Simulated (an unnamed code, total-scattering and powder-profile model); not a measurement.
# Local structure from G(r)

The sample is crystalline B2Rh. Simulated PDF in the usual small-box form: Gaussian pair peaks weighted by bi bj/⟨b⟩² (atomic numbers for X-rays), the baseline −4πρ₀r, resolution damping and a Fourier cut at Qmax. Settings: X-ray weights (bi = Z), Uiso Rh 0.007, B 0.0135 Å², Qmax 30 Å⁻¹, Qdamp 0.04 Å⁻¹, Qbroad 0.02 Å⁻¹, δ₂ 1 Å², r up to 20.0 Å.

r in Å, G in Å⁻²: 0.90 -1.3, 1.00 -1.5, 1.10 -1.6, 1.20 -1.8, 1.30 -1.9, 1.40 -2.0, 1.50 -2.2, 1.60 -2.2, 1.70 -2.3, 1.80 -2.4, 1.90 -2.6, 2.00 -2.7, 2.10 -2.2, 2.20 -0.2, 2.30 2.7, 2.40 3.2, 2.50 0.5, 2.60 -2.4, 2.70 -3.6, 2.80 -3.2, 2.90 0.7, 3.00 9.4, 3.10 13.4, 3.20 6.6, 3.30 -1.3, 3.40 -4.2, 3.50 -4.7, 3.60 -4.4, 3.70 -3.4, 3.80 -2.0, 3.90 -1.7, 4.00 -3.1, 4.10 -4.0, 4.20 -0.9, 4.30 7.7, 4.40 12.6, 4.50 5.9, 4.60 -2.3, 4.70 -4.4, 4.80 -2.3, 4.90 0.7, 5.00 1.5, 5.10 0.0, 5.20 -0.2, 5.30 0.8, 5.40 -1.5, 5.50 -5.3, 5.60 -7.1, 5.70 -6.9, 5.80 -6.0, 5.90 -4.2, 6.00 1.0, 6.10 9.7, 6.20 11.9, 6.30 4.3, 6.40 -1.9, 6.50 -1.9, 6.60 -0.1, 6.70 1.3, 6.80 5.7, 6.90 11.8, 7.00 10.2, 7.10 1.4, 7.20 -5.2, 7.30 -7.7, 7.40 -9.0, 7.50 -9.8, 7.60 -9.6, 7.70 -7.9, 7.80 -4.7, 7.90 -0.8, 8.00 3.7, 8.10 8.3, 8.20 7.9, 8.30 1.1, 8.40 -4.9, 8.50 -3.6, 8.60 5.7, 8.70 15.0, 8.80 12.3, 8.90 2.5, 9.00 -2.3, 9.10 -2.2, 9.20 -2.6, 9.30 -5.0, 9.40 -6.9, 9.50 -7.1, 9.60 -5.3, 9.70 -1.9, 9.80 0.9, 9.90 1.6, 10.00 0.3, 10.10 0.4, 10.20 3.7, 10.30 3.5, 10.40 -2.0, 10.50 -5.7, 10.60 -5.2, 10.70 -2.9, 10.80 0.1, 10.90 3.7, 11.00 9.7, 11.10 13.7, 11.20 9.2, 11.30 1.2, 11.40 -0.9, 11.50 0.8, 11.60 -1.3, 11.70 -5.5, 11.80 -7.8

**Question.** Assign the peaks at low r and give the coordination.

| maximum (Å) | G (Å⁻²) | heaviest pairs near it |
| --- | --- | --- |
| 2.36 | 3.4 | Rh–B 2.368 Å, 12 per Rh on average |
| 3.09 | 13.6 | Rh–Rh 3.071 to 3.140 Å, 8 per Rh on average |
| 3.87 | -1.6 | Rh–B 3.877 Å, 12 per Rh on average |

Weights bi bj/⟨b⟩² an atom pair: Rh–Rh 6.02, Rh–B 0.67, B–B 0.07.

Further pairs under 3.3 Å, not among the heaviest above: B–B 1.773 Å, 3 per B; B–B 3.071 Å, 6 per B; B–B 3.140 Å, 2 per B.

Below the shortest distance G follows −4πρ₀r with ρ₀ = 0.1170 Å⁻³, a slope of -1.471 Å⁻³. The cut at Qmax adds ripples of period 2π/Qmax = 0.21 Å.

The structure:

Space group P6/mmm (no. 191), a = 3.0705 Å, c = 3.1396 Å.

```
site  atom    x    y    z
  1a    Rh    0    0    0
  2d     B  2/3  1/3  1/2
```

The structure is made up (other elements in a known structure type) and was relaxed with DFT (PBEsol) in that symmetry; it need not be stable.

Cost of the run (unnamed code, cell relaxation, PBEsol, B2Rh, 3 atoms, k-mesh 10×10×9, cutoff 420 eV): 3.1 s of wall time on 4 threads of Intel Xeon Platinum 8488C (Sapphire Rapids), shared host.

[Logs are printed without paths, hosts, clocks, repeated set-up lines and the standing remarks that a program may print on its own settings, such as how far it seeks lower states.]

[A formula made up here can match a known compound.]
